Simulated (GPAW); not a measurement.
# Ballistic transport through a Pb chain with an H atom on top of one atom, from relaxation to T(E)

How well does a Pb chain with an H atom on top of one atom conduct once its atoms have relaxed, and how much do cheaper levels lose?

Calculated with GPAW 26.7.0; GPAW LCAO, PAW setups; relaxation of the junction within the symmetry of its start, lead ends held, in the first sound run; inputs show where later runs differ.

Most raw output is cut from this account.

**1. The starting structure**

The cell holds 14 atoms: 13 Pb and 1 H. Cell: a = 9.000 Å, b = 9.000 Å, c = 37.700 Å, α = 90.0°, β = 90.0°, γ = 90.0°. Regions: left lead, 6 atoms (6 Pb); channel, 2 atoms (1 Pb and 1 H); right lead, 6 atoms (6 Pb). Vacuum lies along a and b. The structure is stacked along c, and the current runs across the ab planes.

**2. Relaxation**

Transmission follows bond lengths closely, so the atoms between the held lead ends are relaxed first, within whatever symmetry the start has.

run.py

```python
import json
from ase import Atoms
from ase.constraints import FixAtoms
from ase.optimize import BFGS
from gpaw import GPAW, FermiDirac

device = Atoms(
    ['Pb', 'Pb', 'Pb', 'Pb', 'Pb', 'Pb', 'Pb', 'H', 'Pb', 'Pb', 'Pb', 'Pb', 'Pb', 'Pb'],
    positions=[
        [4.50000, 4.50000, 1.45000],
        [4.50000, 4.50000, 4.35000],
        [4.50000, 4.50000, 7.25000],
        [4.50000, 4.50000, 10.15000],
        [4.50000, 4.50000, 13.05000],
        [4.50000, 4.50000, 15.95000],
        [4.50000, 4.50000, 18.85000],
        [6.09830, 4.50000, 18.85000],
        [4.50000, 4.50000, 21.75000],
        [4.50000, 4.50000, 24.65000],
        [4.50000, 4.50000, 27.55000],
        [4.50000, 4.50000, 30.45000],
        [4.50000, 4.50000, 33.35000],
        [4.50000, 4.50000, 36.25000]],
    cell=[[9.0, 0.0, 0.0], [0.0, 9.0, 0.0], [0.0, 0.0, 37.7]],
    pbc=True)

device.set_constraint(FixAtoms([0, 1, 2, 3, 4, 9, 10, 11, 12, 13]))
device.calc = GPAW(mode='lcao', basis='dzp', xc='PBE', h=0.18,
                   kpts={'size': (1, 1, 2), 'gamma': True},
                   symmetry={'tolerance': 1e-3, 'extra_ids': [1, 1, 1, 1, 1, 0, 0, 0, 0, 1, 1, 1, 1, 1]},
                   occupations=FermiDirac(0.1), maxiter=250,
                   mixer=dict(beta=0.1, nmaxold=8, weight=100.0),
                   convergence=dict(density=0.0001), txt='relax.txt')
path = []
opt = BFGS(device, maxstep=0.15)
opt.attach(lambda: path.append((device.get_potential_energy(), device.positions.tolist(), device.get_forces().tolist())))
relaxed = bool(opt.run(fmax=0.05, steps=50))
json.dump(dict(relaxed=relaxed, path=path, positions=device.positions.tolist(), moments=device.get_magnetic_moments().tolist(),
               forces=device.get_forces(apply_constraint=False).tolist()), open('result.json', 'w'))
```

On the command line:

```console
$ OMP_NUM_THREADS=1 OPENBLAS_NUM_THREADS=1 python run.py
```

Wall time 11 min (1 thread of Arm Neoverse V1, shared host); peak memory 1.6 GiB.

Relaxation path:

```csv
step,energy less that of the first step (eV),largest force (eV/Å)
1,0.0000,3.9939
2,-0.3293,1.8844
3,-0.4592,0.6642
4,-0.4845,0.2585
5,-0.4890,0.2167
6,-0.4916,0.2317
7,-0.4942,0.2439
8,-0.4979,0.1720
9,-0.4995,0.1205
10,-0.5004,0.1336
11,-0.5015,0.2356
12,-0.5037,0.2500
13,-0.5587,0.1941
14,-0.6246,0.1497
15,-0.6621,0.0705
16,-0.6614,0.0630
17,-0.6634,0.0439
```

The atoms that moved most (Å):

```csv
atom,dx,dy,dz,length
Pb7,-0.572,0.000,0.000,0.572
Pb6,0.525,0.000,0.024,0.526
Pb9,0.525,0.000,-0.024,0.526
H8,-0.252,0.000,0.000,0.252
```

The relaxation lowered the energy of the cell by 0.663 eV (energies extrapolated to zero smearing; the optimiser's log prints free energies). The largest force left on a free atom is 0.044 eV/Å.

**3. Double-zeta polarised basis**

Localised orbitals split the wire into layers that couple to their neighbours alone, which is what the Green's function method needs; double zeta with polarisation is the usual level for numbers.

This step: GPAW LCAO, PAW setups; Landauer transmission from Green's functions with principal layers (ASE), zero bias (GPAW 26.7.0).

run.py

```python
import json
import numpy as np
from ase import Atoms
from ase.transport.calculators import TransportCalculator
from gpaw import GPAW, FermiDirac
from gpaw.lcao.tools import get_lcao_hamiltonian
from scipy.linalg import eigh

# The junction with lead layers at both ends, along the third cell vector
device = Atoms(
    ['Pb', 'Pb', 'Pb', 'Pb', 'Pb', 'Pb', 'Pb', 'H', 'Pb', 'Pb', 'Pb', 'Pb', 'Pb', 'Pb'],
    positions=[
        [4.50000, 4.50000, 1.45000],
        [4.50000, 4.50000, 4.35000],
        [4.50000, 4.50000, 7.25000],
        [4.50000, 4.50000, 10.15000],
        [4.50000, 4.50000, 13.05000],
        [5.02533, 4.50000, 15.97392],
        [3.92847, 4.50000, 18.85000],
        [5.84646, 4.50000, 18.85000],
        [5.02533, 4.50000, 21.72608],
        [4.50000, 4.50000, 24.65000],
        [4.50000, 4.50000, 27.55000],
        [4.50000, 4.50000, 30.45000],
        [4.50000, 4.50000, 33.35000],
        [4.50000, 4.50000, 36.25000]],
    cell=[[9.0, 0.0, 0.0], [0.0, 9.0, 0.0], [0.0, 0.0, 37.7]],
    pbc=True)

# One principal layer of the lead: the first 3 atoms of the device
lead = Atoms(
    ['Pb', 'Pb', 'Pb'],
    positions=[
        [4.50000, 4.50000, 1.45000],
        [4.50000, 4.50000, 4.35000],
        [4.50000, 4.50000, 7.25000]],
    cell=[[9.0, 0.0, 0.0], [0.0, 9.0, 0.0], [0.0, 0.0, 8.7]],
    pbc=True)

settings = dict(mode='lcao', basis='dzp', xc='PBE', h=0.2,
                occupations=FermiDirac(0.1), maxiter=250,
                mixer=dict(beta=0.1, nmaxold=8, weight=100.0),
                convergence=dict(density=0.0001))
energies = np.arange(-2, 2 + 1e-9, 0.025)
eta = 0.0001
n1, n2 = 1, 1
# k and -k transmit alike, so half of the mesh across the current serves
mesh = [(i, j) for i in range(n1) for j in range(n2) if (i, j) <= (-i % n1, -j % n2)]
weights = np.array([1 if (i, j) == (-i % n1, -j % n2) else 2 for i, j in mesh]) / (n1 * n2)

# [... helper functions left out ...]
fermi_lead = ground_state(lead, (1, 1, 13), 'lead.txt')
fermi_device = ground_state(device, (1, 1, 2), 'device.txt')
# [... loop over the mesh left out, but for ...]
        # Shift the lead onto the potential of the device's first layer
        shift = ((H[:, 0, 0] - H0[:, 0, 0]) / S0[0, 0]).real.mean()
# [...]
kT = 8.617333e-5 * 300
bias = [0.1, 0.2, 0.5, 1.0, 1.5, 2.0]
# [... integrals and printing left out ...]
```

Wall time 68 s (1 thread); peak memory 1.2 GiB.

Numbers from this step:

```
conductance                                    : 2.136 G₀
largest coupling past the next principal layer : 2.76e-8 eV
largest misfit of the first principal layer    : 0.02759 eV
shift that aligns the lead                     : 0.01512 eV
basis functions of the junction                : 304
basis functions of a principal layer           : 69
transmission at the Fermi level (one spin)     : 2.138
```

One spin. Table of transmission, zone mean by energy, zero at the Fermi level:

```csv
energy (eV),"transmission, zone mean"
-2.000,0.726
-1.800,0.820
-1.600,0.900
-1.400,0.964
-1.200,0.999
-1.175,0.999
-1.000,0.952
-0.800,0.647
-0.600,1.27
-0.400,1.90
-0.200,2.06
0.000,2.14
0.200,2.19
0.400,2.22
0.600,2.25
0.800,2.26
0.825,2.27
1.000,2.25
1.200,2.22
1.400,2.18
1.600,2.13
1.800,2.04
2.000,1.90
```

Not self-consistent under bias; the bias window is split evenly. Current through one cell, from the zero-bias transmission against bias:

```csv
bias (V),"current through one cell, from the zero-bias transmission (μA)"
0.100,16.5
0.200,33.1
0.500,82.4
1.000,162
1.500,227
2.000,285
```

The transmission of the three most open eigenchannels by energy, zero at the Fermi level:

```csv
energy (eV),channel 1,channel 2,channel 3
-2.000,0.726,0,0
-1.800,0.820,0,0
-1.600,0.900,0,0
-1.400,0.964,0,0
-1.200,0.999,0,0
-1.000,0.952,0,0
-0.800,0.647,0,0
-0.600,0.674,0.549,0.0511
-0.400,0.952,0.846,0.104
-0.200,0.962,0.948,0.147
0.000,0.979,0.974,0.184
0.200,0.990,0.981,0.217
0.400,0.997,0.982,0.244
0.600,0.999,0.984,0.264
0.800,0.996,0.987,0.275
1.000,0.991,0.988,0.269
1.200,0.997,0.976,0.250
1.400,0.998,0.966,0.219
1.600,0.983,0.960,0.184
1.800,0.956,0.935,0.147
2.000,0.955,0.833,0.114
```

Couplings past the next layer reach 2.8e-8 eV, small enough to drop; the matrix elements of the cell's first layer differ from the bulk lead's by up to 0.028 eV. That layer keeps its own values in the calculation, and only beyond it is the lead taken as perfect. The Fermi levels of lead and junction count from different zeros of potential, one for each periodic cell; with both set to zero, the small remaining shift is what aligns them. Without spin-orbit coupling, which is large for these atoms, channel counts and T are those of the scalar-relativistic bands. By hand: G = 2.136 × 77.48 μS = 166 μS, a resistance of 6.04 kΩ; at 0.1 V a linear junction would pass 16.6 μA, and the integral over the bias window gives 16.5 μA.

**4. Single-zeta polarised basis**

One radial function a shell plus polarisation makes the matrices smaller; the question is what that costs.

run.py: that of step 3 with these lines changed.

```diff
@@ -39,3 +39,3 @@
 
-settings = dict(mode='lcao', basis='dzp', xc='PBE', h=0.2,
+settings = dict(mode='lcao', basis='szp(dzp)', xc='PBE', h=0.2,
                 occupations=FermiDirac(0.1), maxiter=250,
```

Elapsed: 50 s, on 1 thread; peak memory 1.2 GiB.

Numbers from this step:

| Item | Value |
| --- | --- |
| conductance | 2.137 G₀ |
| largest coupling past the next principal layer | 2.75e-8 eV |
| largest misfit of the first principal layer | 0.02850 eV |
| shift that aligns the lead | 0.009328 eV |
| basis functions of the junction | 186 |
| basis functions of a principal layer | 42 |

One spin. The transmission, zone mean by energy, zero at the Fermi level:

```csv
energy (eV),"transmission, zone mean"
-2.000,0.731
-1.900,0.786
-1.800,0.832
-1.700,0.874
-1.600,0.911
-1.500,0.944
-1.400,0.971
-1.300,0.990
-1.200,0.999
-1.100,0.990
-1.000,0.952
-0.900,0.861
-0.800,0.678
-0.700,0.328
-0.600,1.28
-0.500,1.72
-0.400,1.90
-0.300,2.00
-0.200,2.06
-0.100,2.10
0.000,2.14
0.100,2.17
0.200,2.19
0.300,2.21
0.400,2.22
0.500,2.23
0.600,2.24
0.700,2.25
0.800,2.25
0.825,2.25
0.900,2.25
1.000,2.25
1.100,2.24
1.200,2.22
1.300,2.20
1.400,2.18
1.500,2.16
1.600,2.13
1.700,2.09
1.800,2.04
1.900,1.98
2.000,1.91
```

Not self-consistent under bias; the bias window is split evenly. Current through one cell, from the zero-bias transmission against bias:

```csv
bias (V),"current through one cell, from the zero-bias transmission (μA)"
0.100,16.6
0.200,33.1
0.500,82.5
1.000,162
1.500,225
2.000,284
```

Table of transmission of the three most open eigenchannels by energy, zero at the Fermi level:

```csv
energy (eV),channel 1,channel 2,channel 3
-2.000,0.731,0,0
-1.900,0.786,0,0
-1.800,0.832,0,0
-1.700,0.874,0,0
-1.600,0.911,0,0
-1.500,0.944,0,0
-1.400,0.971,0,0
-1.300,0.990,0,0
-1.200,0.999,0,0
-1.100,0.990,0,0
-1.000,0.952,0,0
-0.900,0.861,0,0
-0.800,0.678,0,0
-0.700,0.328,3.5e-9,2.0e-9
-0.600,0.675,0.557,0.0478
-0.500,0.872,0.770,0.0728
-0.400,0.953,0.849,0.0994
-0.300,0.963,0.911,0.124
-0.200,0.966,0.948,0.145
-0.100,0.971,0.969,0.163
0.000,0.980,0.977,0.181
0.100,0.986,0.981,0.198
0.200,0.991,0.983,0.213
0.300,0.994,0.985,0.228
0.400,0.997,0.985,0.240
0.500,0.998,0.986,0.251
0.600,0.999,0.986,0.260
0.700,0.998,0.987,0.266
0.800,0.996,0.989,0.269
0.900,0.993,0.990,0.269
1.000,0.992,0.989,0.265
1.100,0.995,0.984,0.258
1.200,0.997,0.979,0.247
1.300,0.998,0.974,0.233
1.400,0.998,0.969,0.216
1.500,0.993,0.966,0.198
1.600,0.983,0.963,0.180
1.700,0.963,0.962,0.161
1.800,0.961,0.933,0.143
1.900,0.961,0.890,0.126
2.000,0.962,0.834,0.110
```

The conductance equals that of the dzp run to 0.2 %.

**5. GPAW, sz: basis = "sz(dzp)"**

One function for each valence shell of the setup, as for a first survey of a large system.

run.py: that of step 4 with these lines changed.

```diff
@@ -39,3 +39,3 @@
 
-settings = dict(mode='lcao', basis='szp(dzp)', xc='PBE', h=0.2,
+settings = dict(mode='lcao', basis='sz(dzp)', xc='PBE', h=0.2,
                 occupations=FermiDirac(0.1), maxiter=250,
```

Wall time 33 s (1 thread); peak memory 1.1 GiB.

This step gave:

```
conductance                                    : 2.129 G₀
largest coupling past the next principal layer : 2.77e-8 eV
largest misfit of the first principal layer    : 0.02303 eV
shift that aligns the lead                     : 0.01881 eV
basis functions of the junction                : 118
basis functions of a principal layer           : 27
transmission at the Fermi level (one spin)     : 2.129
```

One spin. The transmission, zone mean by energy, zero at the Fermi level:

```csv
energy (eV),"transmission, zone mean"
-2.000,0.755
-1.800,0.846
-1.600,0.919
-1.400,0.975
-1.200,0.999
-1.000,0.936
-0.800,0.592
-0.600,1.45
-0.400,1.92
-0.200,2.06
0.000,2.13
0.200,2.17
0.400,2.21
0.600,2.23
0.800,2.24
0.825,2.24
1.000,2.23
1.200,2.21
1.400,2.17
1.600,2.12
1.800,2.04
2.000,1.91
```

The conductance, 2.13 G₀, lies 0.4 % below that of the dzp run.

**6. LDA in the dzp basis: xc = "LDA"**

Back in the dzp basis, the functional changes from PBE to LDA, to set the spread between functionals beside that between bases.

run.py: that of step 5 with these lines changed.

```diff
@@ -39,3 +39,3 @@
 
-settings = dict(mode='lcao', basis='sz(dzp)', xc='PBE', h=0.2,
+settings = dict(mode='lcao', basis='dzp', xc='LDA', h=0.2,
                 occupations=FermiDirac(0.1), maxiter=250,
```

Wall time 58 s (1 thread); peak memory 1.2 GiB.

This step gave:

| Item | Value |
| --- | --- |
| conductance | 2.171 G₀ |
| largest coupling past the next principal layer | 2.83e-8 eV |
| largest misfit of the first principal layer | 0.02836 eV |
| shift that aligns the lead | 0.009328 eV |
| basis functions of the junction | 304 |
| basis functions of a principal layer | 69 |
| transmission at the Fermi level (one spin) | 2.172 |

One spin. The transmission, zone mean by energy, zero at the Fermi level:

energy (eV), transmission, zone mean and a bar from the least value:
```
   -2.000       0.76 #######
   -1.900       0.81 ########
   -1.800       0.85 #########
   -1.700       0.88 #########
   -1.600       0.92 ##########
   -1.500       0.95 ##########
   -1.400       0.97 ###########
   -1.300       0.99 ###########
   -1.200       1.00 ###########
   -1.100       0.99 ###########
   -1.000       0.94 ##########
   -0.900       0.84 #########
   -0.800       0.64 ######
   -0.700       0.27 
   -0.600       1.27 ###############
   -0.500       1.72 ######################
   -0.400       1.92 #########################
   -0.300       2.02 ##########################
   -0.200       2.09 ###########################
   -0.100       2.13 ############################
    0.000       2.17 ############################
    0.100       2.20 #############################
    0.200       2.22 #############################
    0.300       2.24 #############################
    0.400       2.26 ##############################
    0.500       2.27 ##############################
    0.600       2.28 ##############################
    0.700       2.28 ##############################
    0.800       2.29 ##############################
    0.900       2.28 ##############################
    1.000       2.27 ##############################
    1.100       2.26 ##############################
    1.200       2.24 #############################
    1.300       2.22 #############################
    1.400       2.20 #############################
    1.500       2.17 ############################
    1.600       2.14 ############################
    1.700       2.10 ###########################
    1.800       2.05 ##########################
    1.900       1.99 ##########################
    2.000       1.91 ########################
```

The conductance, 2.17 G₀, lies 1.6 % above that of the dzp run.

**7. The structure as built: geometry = "as built"**

The dzp basis with PBE on the structure as first built shows what the relaxation was worth.

run.py: that of step 6 with these lines changed.

```diff
@@ -17,6 +17,6 @@
         [4.50000, 4.50000, 13.05000],
-        [5.02533, 4.50000, 15.97392],
-        [3.92847, 4.50000, 18.85000],
-        [5.84646, 4.50000, 18.85000],
-        [5.02533, 4.50000, 21.72608],
+        [4.50000, 4.50000, 15.95000],
+        [4.50000, 4.50000, 18.85000],
+        [6.09830, 4.50000, 18.85000],
+        [4.50000, 4.50000, 21.75000],
         [4.50000, 4.50000, 24.65000],
@@ -39,3 +39,3 @@
 
-settings = dict(mode='lcao', basis='dzp', xc='LDA', h=0.2,
+settings = dict(mode='lcao', basis='dzp', xc='PBE', h=0.2,
                 occupations=FermiDirac(0.1), maxiter=250,
```

The job ended after 65 s (1 thread; peak memory 1.2 GiB).

This step gave:

```yaml
conductance: 2.199 G₀
largest_coupling_past_the_next_principal_layer: 2.76e-8 eV
largest_misfit_of_the_first_principal_layer: 0.009047 eV
shift_that_aligns_the_lead: -0.006750 eV
transmission_at_the_fermi_level_one_spin: 2.200
```

The conductance, 2.20 G₀, lies 2.9 % above that of the dzp run.

**8. Cost and result by level**

Times are for 1 thread of Arm Neoverse V1, shared host. Results by setting:

```csv
no.,run,conductance (G₀),time,memory (GiB)
1,dzp,2.136,68 s,1.2
2,szp,2.137,50 s,1.2
3,sz,2.129,33 s,1.1
4,dzp LDA,2.171,58 s,1.2
5,asbuilt,2.199,65 s,1.2
```

**9. The levels side by side**

The curves are compared point by point over the common energies.

This step: comparison of transmission and cost over codes, levels and geometry (GPAW 26.7.0).

Ladder, by row:

```csv
step,code,T at the Fermi level (sum over the listed spins),conductance (G0),r.m.s. T(E) from the first,wall time (s),peak memory (GiB),threads
dzp,GPAW,2.138,2.136,0,67.69,1.23,1
szp,GPAW,2.138,2.137,0.05393,49.77,1.2,1
sz,GPAW,2.129,2.129,0.07257,33.49,1.12,1
dzp-LDA,GPAW,2.172,2.171,0.02845,57.76,1.23,1
asbuilt,GPAW,2.2,2.199,0.2343,65.04,1.23,1
```

(Continued in part 2 of 2.)

[Logs are printed without paths, hosts, clocks, repeated set-up lines and the standing remarks that a program may print on its own settings, such as how far it seeks lower states.]

[Hosts, paths, dates, database ids (printed as entryN), source tags and the programs' standing remarks are cut or masked in the printed files.]
